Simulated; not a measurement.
# The TiGe2N4 monolayer between two gates

Aim: charge, voltage and capacitance of the TiGe2N4 monolayer in a field-effect set-up.

Main program and level: unnamed code; plane-wave DFT, LDA, built-in PAW.

**1. The structure**

The cell holds 7 atoms: 4 N, 2 Ge and 1 Ti. Its edges and angles: a = 3.020 Å, b = 3.020 Å, c = 45.602 Å, α = 90.0°, β = 90.0°, γ = 120.0°. Vacuum lies along c.

Structure file:

```xyz
7
Lattice="3.0200 0.0000 0.0000 -1.5100 2.6154 0.0000 0.0000 0.0000 45.6024" Properties=species:S:1:pos:R:3
N     0.0000    0.0000   19.1500
Ge    0.0000    1.7436   19.7378
N     0.0000    1.7436   21.5778
Ti    0.0000    0.0000   22.8012
N     0.0000    1.7436   24.0246
Ge    0.0000    1.7436   25.8646
N     0.0000    0.0000   26.4524
```

**2. Relaxing the slab**

The starting cell is a guess, so the in-plane lattice and the atoms are relaxed first, with the slab cut off from its images along the normal.

Contents of input.yaml:

```yaml
crystal:
  lattice:
    - [3.02, 0.0, 0.0]
    - [-1.51, 2.6153967194, 0.0]
    - [0.0, 0.0, 45.6023765639]
  atoms:
    - { symbol: "N", position: [0.0, 0.0, 0.4199342544] }
    - { symbol: Ge, position: [0.3333333333, 0.6666666667, 0.4328231468] }
    - { symbol: "N", position: [0.3333333333, 0.6666666667, 0.4731719211] }
    - { symbol: Ti, position: [0.0, 0.0, 0.5] }
    - { symbol: "N", position: [0.3333333333, 0.6666666667, 0.5268280789] }
    - { symbol: Ge, position: [0.3333333333, 0.6666666667, 0.5671768532] }
    - { symbol: "N", position: [0.0, 0.0, 0.5800657456] }
  periodic: [true, true, false]
kpoints:
  mp_grid: { grid: [12, 12, 1] }
hamiltonian:
  xc: lda
scf:
  occupations: { method: fermi_dirac, width: 0.05 }
  convergence: { dr2_threshold: 1.0e-09 }
relax:
  f_tol: 0.004
  max_steps: 90
  cell: {}
output:
  write_potential: true
  write_density: true
  volumetric_format: npy
```

The run is started by

```sh
> dft run input.yaml --threads 4 --pin off --max-ram 12288MiB --backend cpu --events-out ev --progress --plain --runs-dir out
```

Numbers of over 12 decimals in the logs are rounded to 6 here.

What it wrote:

```text
Warning: relax.cell: scf.convergence.dr2_threshold = 1e-9 eV is looser than the 2.33822619111e-10 eV advised for a relaxation that steers and ends on the stress (1e-10 eV for each atom of the cell: 7, times the square of relax.cell.stress_2d_tol = 0.05 N/m over 17.3 Å (the atoms' height at the walk's start and 5 Å past either face), 2.890e-2 GPa, over a crystal's default 0.05). What an SCF threshold leaves in a stress goes as its square root, and in the free energy as the threshold itself, and one threshold admits the most on a small cell: [figures from the program's tests cut] Set scf.convergence.dr2_threshold to 2.33822619111e-10 eV or tighter. [rest of the remark cut]
Engine: dft, aarch64-unknown-linux-gnu
Pseudopotentials: kind: paw
Pseudopotential: N, paw, valence charge 5, recommended cutoff 420 eV (normal), N.paw
Pseudopotential: Ge, paw, valence charge 14, recommended cutoff 420 eV (normal), Ge.paw
Pseudopotential: Ti, paw, valence charge 12, recommended cutoff 420 eV (normal), Ti.paw
Functional definition: SPW92
  exchange = slater_x
  correlation = pw_c
Crystal: 7 atoms, lattice volume = 360.190 Å³
Basis set: ecut = 420 eV, 6909 PW (Γ)
Bands: 37, of which v1, the nominal top of the filled ones, is band 30 counted from 1 (29 counted from 0)
Symmetry: 12 space group operations
Space group: P-6m2 (ITA 187), of the structure as read, at distance tolerance 7.1e-5 Å
k-points: 19 of 144 (time reversal used)
Non-local potential: N, projectors of the file, l = 0: 2, l = 1: 2, l = 2: 1
Non-local potential: Ge, projectors of the file, l = 0: 2, l = 1: 2, l = 2: 3, l = 3: 1
Non-local potential: Ti, projectors of the file, l = 0: 3, l = 1: 2, l = 2: 3, l = 3: 1
PAW form: soft (Blöchl's): semilocal exchange-correlation on the pseudo side does not see the compensation charge
PAW frozen core: N, regenerated for the run's functional, and the local potential with it (the file was generated under x = pbe(κ = 0.804, μ = 0.219515), c = pbe(β = 0.066725))
PAW frozen core: Ge, regenerated for the run's functional, and the local potential with it (the file was generated under x = pbe(κ = 0.804, μ = 0.219515), c = pbe(β = 0.066725))
PAW frozen core: Ti, regenerated for the run's functional, and the local potential with it (the file was generated under x = pbe(κ = 0.804, μ = 0.219515), c = pbe(β = 0.066725))
PAW one-centre angular grid: N, 110 points (default); XC on 64 Gauss nodes
PAW one-centre angular grid: Ge, 590 points (default); XC on 64 Gauss nodes
PAW one-centre angular grid: Ti, 590 points (default); XC on 64 Gauss nodes
Initial density: superposition of atomic densities (neutral atoms: chi_scale 0, normalization atom), corrected by the library's trained network
Initial wavefunctions: pseudopotential atomic-orbital guess
Functional: x = slater, c = lda
SCF iter   1: F=—  HF=-12380.558956 eV  |F-HF|=—  |Δ(HF+E_count)|=         —  Δρ=5.69e-3  dr2=1.24e-1  ethr=1.77e-3  ⟨swp⟩=10.8  Hψ=4181  notcnv=0  defer=18
preconditioner: auto → Resta (q_TF=auto, 2.024 Å⁻¹)  ε∞=1.7  [insulator: Δε(μ)=1.214 eV  Ē_g=17.149 eV  σ=0.050 eV  W_gap=1.00  n_scr=28 (ndim 8)  ℏωp=14.1 eV  f_vac=0.767  D(μ)=0.00/eV (n_scr^D=0)  ε∞_Penn≈1.7  vacuum switching on, ρ_ref=2.1e-2 e/Å³]
SCF iter   2: F=—  HF=-12380.528852 eV  |F-HF|=—  |Δ(HF+E_count)|=   3.01e-2  Δρ=3.58e-3  dr2=4.60e-2  ethr=2.07e-4  ⟨swp⟩=3.2  Hψ=1545  notcnv=0  defer=35
SCF iter   3: F=—  HF=-12380.527222 eV  |F-HF|=—  |Δ(HF+E_count)|=   1.63e-3  Δρ=2.68e-3  dr2=4.22e-2  ethr=7.67e-5  ⟨swp⟩=2.9  Hψ=1252  notcnv=0  defer=35
SCF iter   4: F=—  HF=-12380.522557 eV  |F-HF|=—  |Δ(HF+E_count)|=   4.67e-3  Δρ=1.09e-3  dr2=4.50e-3  ethr=7.03e-5  ⟨swp⟩=2.5  Hψ=859  notcnv=0  defer=35
SCF iter   5: F=—  HF=-12380.522657 eV  |F-HF|=—  |Δ(HF+E_count)|=   1.00e-4  Δρ=3.77e-4  dr2=6.31e-4  ethr=7.50e-6  ⟨swp⟩=3.2  Hψ=1209  notcnv=0  defer=35
SCF iter   6: F=—  HF=-12380.522617 eV  |F-HF|=—  |Δ(HF+E_count)|=   4.02e-5  Δρ=9.99e-5  dr2=3.19e-5  ethr=1.05e-6  ⟨swp⟩=2.7  Hψ=1093  notcnv=0  defer=35
SCF iter   7: F=—  HF=-12380.522618 eV  |F-HF|=—  |Δ(HF+E_count)|=   1.46e-6  Δρ=3.82e-5  dr2=6.25e-6  ethr=5.32e-8  ⟨swp⟩=3.4  Hψ=1484  notcnv=0  defer=35
SCF iter   8: F=—  HF=-12380.522620 eV  |F-HF|=—  |Δ(HF+E_count)|=   1.47e-6  Δρ=1.30e-5  dr2=4.64e-7  ethr=1.04e-8  ⟨swp⟩=2.7  Hψ=1052  notcnv=0  defer=35
SCF iter   9: F=—  HF=-12380.522675 eV  |F-HF|=—  |Δ(HF+E_count)|=   5.58e-5  Δρ=2.57e-6  dr2=1.72e-8  ethr=7.73e-10  ⟨swp⟩=3.3  Hψ=1373  notcnv=0  defer=35
SCF iter  10: F=-12380.522675 eV  HF=-12380.522675 eV  |F-HF|=1.64e-9  |Δ(HF+E_count)|=   2.19e-8  Δρ=5.32e-7  dr2=9.75e-10  ethr=1.67e-12  ⟨swp⟩=10.7  Hψ=6353  notcnv=0
SCF 1 converged in 10 iterations: F = -12380.522675 eV  dr2 = 9.75e-10
  greatest PAW one-centre occupation: 0.999 electrons in one spin orbital (limit 2), on the Ti atom at site 3 (counted from 0), in its partial waves of l = 0
relax step   1: F+E_penalty+E_count = -12380.52267547 eV  Δ(F+E_penalty+E_count) = +0.000e0 eV  max|allowed force component| = 2.120e0 eV/Å  Δτ_max = 0.0000 Å  P = -5.040 N/m  Ω = 360.190 Å³  fix = [c, alpha, beta]  reactions: c -0.000 N/m  (10 SCF iters, accepted)
Crystal: 7 atoms, lattice volume = 361.600 Å³
Basis set: ecut = 420 eV, 6969 PW (Γ)
Initial density: handed on by an earlier stage of this run
Initial wavefunctions: those handed on with the density
iter 1 solved again at ethr=7.36e-4 eV; its pass at ethr=3.10e-3 eV (dr2=4.42e-1 eV) is discarded
SCF iter   1: F=—  HF=-12380.800700 eV  |F-HF|=—  |Δ(HF+E_count)|=         —  Δρ=1.23e-2  dr2=4.44e-1  ethr=7.36e-4  ⟨swp⟩=2.3  Hψ=4483  notcnv=0
preconditioner: auto → Resta (q_TF=auto, 2.022 Å⁻¹)  ε∞=1.7  [insulator: Δε(μ)=1.005 eV  Ē_g=17.206 eV  σ=0.050 eV  W_gap=1.00  n_scr=28 (ndim 8)  ℏωp=14.1 eV  f_vac=0.776  D(μ)=0.00/eV (n_scr^D=0)  ε∞_Penn≈1.7  vacuum switching on, ρ_ref=2.1e-2 e/Å³]
SCF iter   2: F=—  HF=-12380.726381 eV  |F-HF|=—  |Δ(HF+E_count)|=   7.43e-2  Δρ=7.01e-3  dr2=2.59e-1  ethr=7.36e-4  ⟨swp⟩=4.5  Hψ=1479  notcnv=0
SCF iter   3: F=—  HF=-12380.702762 eV  |F-HF|=—  |Δ(HF+E_count)|=   2.36e-2  Δρ=5.54e-3  dr2=1.36e-1  ethr=4.32e-4  ⟨swp⟩=4.0  Hψ=1329  notcnv=0  defer=31
SCF iter   4: F=—  HF=-12380.684103 eV  |F-HF|=—  |Δ(HF+E_count)|=   1.87e-2  Δρ=2.02e-3  dr2=9.03e-3  ethr=2.27e-4  ⟨swp⟩=2.7  Hψ=1011  notcnv=0  defer=31
SCF iter   5: F=—  HF=-12380.683666 eV  |F-HF|=—  |Δ(HF+E_count)|=   4.37e-4  Δρ=6.59e-4  dr2=1.22e-3  ethr=1.51e-5  ⟨swp⟩=3.1  Hψ=1291  notcnv=0  defer=31
[...]
SCF 3 converged in 11 iterations: F = -12380.730115 eV  dr2 = 2.96e-10
relax step   3: F+E_penalty+E_count = -12380.73011516 eV  Δ(F+E_penalty+E_count) = -4.654e-2 eV  max|allowed force component| = 2.049e-1 eV/Å  Δτ_max = 0.0607 Å  P = -0.831 N/m  Ω = 356.773 Å³  energy of the carried Pulay correction = +2.957e-3 eV  fix = [c, alpha, beta]  reactions: c -0.000 N/m  (11 SCF iters, accepted)
[...]
relax step   4: F+E_penalty+E_count = -12380.73193562 eV  Δ(F+E_penalty+E_count) = -1.820e-3 eV  max|allowed force component| = 9.896e-2 eV/Å  Δτ_max = 0.0031 Å  P = -0.246 N/m  Ω = 356.260 Å³  energy of the carried Pulay correction = +3.404e-3 eV  fix = [c, alpha, beta]  reactions: c -0.000 N/m  (9 SCF iters, accepted)
[...]
relax step   5: F+E_penalty+E_count = -12380.73236651 eV  Δ(F+E_penalty+E_count) = -4.309e-4 eV  max|allowed force component| = 8.033e-3 eV/Å  Δτ_max = 0.0021 Å  P = -0.021 N/m  Ω = 356.158 Å³  energy of the carried Pulay correction = +3.493e-3 eV  fix = [c, alpha, beta]  reactions: c -0.000 N/m  (9 SCF iters, accepted)
[...]
relax step   6: F+E_penalty+E_count = -12380.73237439 eV  Δ(F+E_penalty+E_count) = -7.887e-6 eV  max|allowed force component| = 2.111e-3 eV/Å  Δτ_max = 0.0006 Å  P = +0.007 N/m  Ω = 356.155 Å³  energy of the carried Pulay correction = +3.496e-3 eV  fix = [c, alpha, beta]  reactions: c +0.000 N/m  (7 SCF iters, accepted)
[...]
relax step   7: F+E_penalty+E_count = -12380.72904195 eV  Δ(F+E_penalty+E_count) = +3.332e-3 eV  max|allowed force component| = 1.639e-3 eV/Å  Δτ_max = 0.0000 Å  P = -0.073 N/m  Ω = 356.155 Å³  fix = [c, alpha, beta]  reactions: c -0.000 N/m  stress off target by 7.25e-2 N/m on what of the cell is left free  SCF on the basis re-selected at this cell (its energy is not comparable with the rows above)  (6 SCF iters)
[...]
relax step   8: F+E_penalty+E_count = -12380.72912770 eV  Δ(F+E_penalty+E_count) = -8.575e-5 eV  max|allowed force component| = 3.993e-5 eV/Å  Δτ_max = 0.0004 Å  P = -0.002 N/m  Ω = 356.062 Å³  energy of the carried Pulay correction = +8.039e-5 eV  fix = [c, alpha, beta]  reactions: c -0.000 N/m  (7 SCF iters, accepted)
iter 1 solved again at ethr=3.43e-7 eV; its pass at ethr=3.10e-3 eV (dr2=2.06e-4 eV) is discarded
SCF iter   1: F=—  HF=-12380.729003 eV  |F-HF|=—  |Δ(HF+E_count)|=         —  Δρ=2.05e-6  dr2=1.25e-8  ethr=3.43e-7  ⟨swp⟩=5.8  Hψ=7267  notcnv=0
eigensolver tolerance schedule: the retry pair's looser diagonalisation over-reported the residual by 16547.66 of it (diagonalisation noise at an unbounded share of the residual, at the tolerance the schedule requests for it); recorded, not acted on — ethr = c·dr2/N_el stays at c = 1.0e-1
SCF iter   2: F=—  HF=-12380.729059 eV  |F-HF|=—  |Δ(HF+E_count)|=   5.60e-5  Δρ=2.32e-6  dr2=1.85e-8  ethr=2.08e-11  ⟨swp⟩=6.6  Hψ=2949  notcnv=0
SCF iter   3: F=—  HF=-12380.729059 eV  |F-HF|=—  |Δ(HF+E_count)|=   6.56e-9  Δρ=9.34e-7  dr2=2.60e-9  ethr=2.08e-11  ⟨swp⟩=2.4  Hψ=1215  notcnv=0
SCF iter   4: F=—  HF=-12380.729059 eV  |F-HF|=—  |Δ(HF+E_count)|=   1.04e-9  Δρ=8.43e-7  dr2=2.33e-9  ethr=4.34e-12  ⟨swp⟩=3.1  Hψ=1579  notcnv=0
SCF iter   5: F=-12380.729059 eV  HF=-12380.729059 eV  |F-HF|=3.42e-10  |Δ(HF+E_count)|=  8.89e-10  Δρ=2.94e-7  dr2=2.19e-10  ethr=1.67e-12  ⟨swp⟩=13.3  Hψ=6444  notcnv=0
SCF 9 converged in 5 iterations: F = -12380.729059 eV  dr2 = 2.19e-10
relax step   9: F+E_penalty+E_count = -12380.72905871 eV  Δ(F+E_penalty+E_count) = +6.899e-5 eV  max|allowed force component| = 2.796e-5 eV/Å  Δτ_max = 0.0000 Å  P = -0.003 N/m  Ω = 356.062 Å³  fix = [c, alpha, beta]  reactions: c -0.000 N/m  stress off target by 2.61e-3 N/m on what of the cell is left free  SCF on the basis re-selected at this cell (its energy is not comparable with the rows above)  (5 SCF iters)
basis re-selected at this cell: Δ(F+E_penalty+E_count) = +6.899e-5 eV, ΔP = -0.001 N/m vs the last step (what re-selecting the basis moved, of the pressure what is left beyond the Pulay correction that the steps carried, after the strain that the cell walked since its last selection, with what the two solves' SCF thresholds leave and, on support functions, any second-order correction that the steps lacked; it is no m [...]
WARN: The output density's exchange-correlation potential varies sharply where the density is thin. Do not read a vacuum level from v_tot or v_xc, or from such a field of the output density. On a cell that repeats whose density bears no net charge and no dipole along the vacuum's axis use v_es (v_loc + v_h of the components); under efield.dipole_correction with no amplitude use v_es + v_field, which holds any externa [...]
SCF converged after 5 iterations
Free energy (F): -12380.729059 eV
Harris-Foulkes:  -12380.729059 eV  (|F-HF|=3.42e-10)
Internal energy: -12380.729057 eV  (E = F + TS)
E sigma→0 (E₀):  -12380.729058 eV
Entropy (-TS):   -0.000002 eV (-0.000 meV/atom)
Fermi energy:    -6.514167 eV
--- Per-component energies (eV) ---
  E_band       = -1411.124804
  E_kinetic    = 1022.962920
  E_local      = -357092.394019  (includes V_loc(G=0)·N_el)
  E_nonlocal   = 1051.001589
  E_hartree    = 177531.696754
  E_xc         = -486.001454
  E_vxc        = -557.696206  (∫ρ·V_xc dr)
  E_paw        = -5361.401758  (= ΣΔE_a)
  E_vpaw       = -898.392082  (= ΣTr[D̂ρ^β])
  E_aug_tail   = 0.000945  (compensation charges beyond the density's cutoff)
  E_ewald      = 170948.943188
  E_core_change = 4.462779  (= ΣΔE_core)
  E_smearing   = -0.000002  (= −TS)
  E_closure    = 0.000000  (closes the sum)
  Σ components = -12380.729059   (vs F -12380.729059, Δ=0.00e0)
--- Forces (eV/Å), atoms counted from 1 ---
  atom   1  N     -0.00000000    -0.00000000    -0.00002796
  atom   2  Ge     0.00000000     0.00000000    -0.00002447
  atom   3  N      0.00000000    -0.00000000    -0.00001243
  atom   4  Ti    -0.00000000    -0.00000000     0.00000000
  atom   5  N      0.00000000    -0.00000000     0.00001243
  atom   6  Ge     0.00000000     0.00000000     0.00002447
  atom   7  N     -0.00000000    -0.00000000     0.00002796
  max |Σ_I F_I| component: 6.41e-16 eV/Å
--- 2D stress c σ (N/m, compression-positive) ---
       -0.002613       0.000000      -0.000000
        0.000000      -0.002613      -0.000000
       -0.000000      -0.000000      -0.000000
  P = ½ c Tr σ = -0.0026 N/m
--- Band table (eV; the first three rows and the last of 19) ---
  k-point 0: bands = [... 26 lower, -8.7321, -7.6909, -7.6909, -7.3002, -5.1590, -3.4449, -3.3560, -2.8689, ... 3 higher]
  k-point 1: bands = [... 26 lower, -8.7933, -7.8870, -7.8029, -7.1293, -5.0097, -3.4679, -3.3542, -2.7234, ... 3 higher]
  k-point 2: bands = [... 26 lower, -8.7327, -8.2186, -8.0853, -7.1437, -5.1676, -3.4207, -3.3002, -2.7693, ... 3 higher]
  k-point 18: bands = [... 26 lower, -9.4667, -9.1926, -7.9596, -7.3767, -5.4499, -4.3221, -2.5470, -2.2300, ... 3 higher]
  the weakly bound empty levels are not read free of the cell's end (no_gap_told)
--- Relaxed structure (7 steps of the walk, 7 accepted, 2 SCFs on fresh bases) ---
  F+E_penalty+E_count = -12380.72905871 eV   max|allowed force component| = 2.796e-5 eV/Å   (the final SCF, on the basis selected at the relaxed cell)
  cell:  # Å, volume = 356.0615 Å³
    - [3.002641, 0, 0]
    - [-1.501321, 2.600364, 0]
    - [0, 0, 45.6023765639]
  atoms:
    - { symbol: N, position: [1.0804155606538398e-17, -5.0896049586023806e-17, 0.421364] }
    - { symbol: Ge, position: [0.333333, 0.666667, 0.434447] }
    - { symbol: N, position: [0.333333, 0.666667, 0.475119] }
    - { symbol: Ti, position: [1.0573552618555006e-17, -5.135725556199065e-17, 0.5] }
    - { symbol: N, position: [0.333333, 0.666667, 0.524881] }
    - { symbol: Ge, position: [0.333333, 0.666667, 0.565553] }
    - { symbol: N, position: [1.034294963057157e-17, -5.181846153795745e-17, 0.578636] }
```

The job ended after 68 s (4 threads of Arm Neoverse V1, shared host; peak memory 0.74 GiB).

Relaxation path:

| step | energy less that of the first step (eV) | largest force component (eV/Å) | volume (Å³) |
| --- | --- | --- | --- |
| 1 | 0.0000 | 2.1197 | 360.19 |
| 2 | -0.1609 | 0.4736 | 361.60 |
| 3 | -0.2074 | 0.2049 | 356.77 |
| 4 | -0.2093 | 0.0990 | 356.26 |
| 5 | -0.2097 | 0.0080 | 356.16 |
| 6 | -0.2097 | 0.0021 | 356.15 |
| 7* | -0.2064 | 0.0016 | 356.15 |
| 8 | -0.2065 | 0.0000 | 356.06 |
| 9* | -0.2064 | 0.0000 | 356.06 |

Relaxation steps marked * repeat the geometry before them on a plane-wave basis chosen anew for their cell, so energy and pressure can jump there.

The run keeps the 12 symmetry operations that it works with, so distortions that break them were not tested.

| cell as run | before | after | change |
| --- | --- | --- | --- |
| a (Å) | 3.020 | 3.003 | -0.6 % |
| b (Å) | 3.020 | 3.003 | -0.6 % |

The atoms that moved most (Å, along periodic axes as changes of fractional coordinates times the final cell, across vacuum about the mean position):

| atom | dx | dy | dz | length |
| --- | --- | --- | --- | --- |
| N3 | 0.000 | 0.000 | 0.089 | 0.089 |
| N5 | 0.000 | 0.000 | -0.089 | 0.089 |
| Ge2 | 0.000 | 0.000 | 0.074 | 0.074 |
| Ge6 | 0.000 | 0.000 | -0.074 | 0.074 |
| N1 | 0.000 | 0.000 | 0.065 | 0.065 |
| N7 | 0.000 | 0.000 | -0.065 | 0.065 |

Final coordinates:

```xyz
7
Lattice="3.0026 0.0000 0.0000 -1.5013 2.6004 0.0000 0.0000 0.0000 45.6024" Properties=species:S:1:pos:R:3
N     0.0000    0.0000   19.2152
Ge    0.0000    1.7336   19.8118
N     0.0000    1.7336   21.6666
Ti    0.0000    0.0000   22.8012
N     0.0000    1.7336   23.9358
Ge    0.0000    1.7336   25.7906
N     0.0000    0.0000   26.3872
```

The lattice constant a goes from 3.020 to 3.003 Å.

(Part 1 of 3 ends here.)

[Logs are printed without paths, hosts, clocks, repeated set-up lines and the standing remarks that a program may print on its own settings, such as how far it seeks lower states.]

[Hosts, paths, dates, database ids (printed as entryN), source tags and the programs' standing remarks are cut or masked in the printed files.]

[Maps of the electrostatic potential energy from the program leave out the sawtooth potential of an applied field or a dipole correction, so their vacuum need not be flat; planar profiles and work functions include it.]
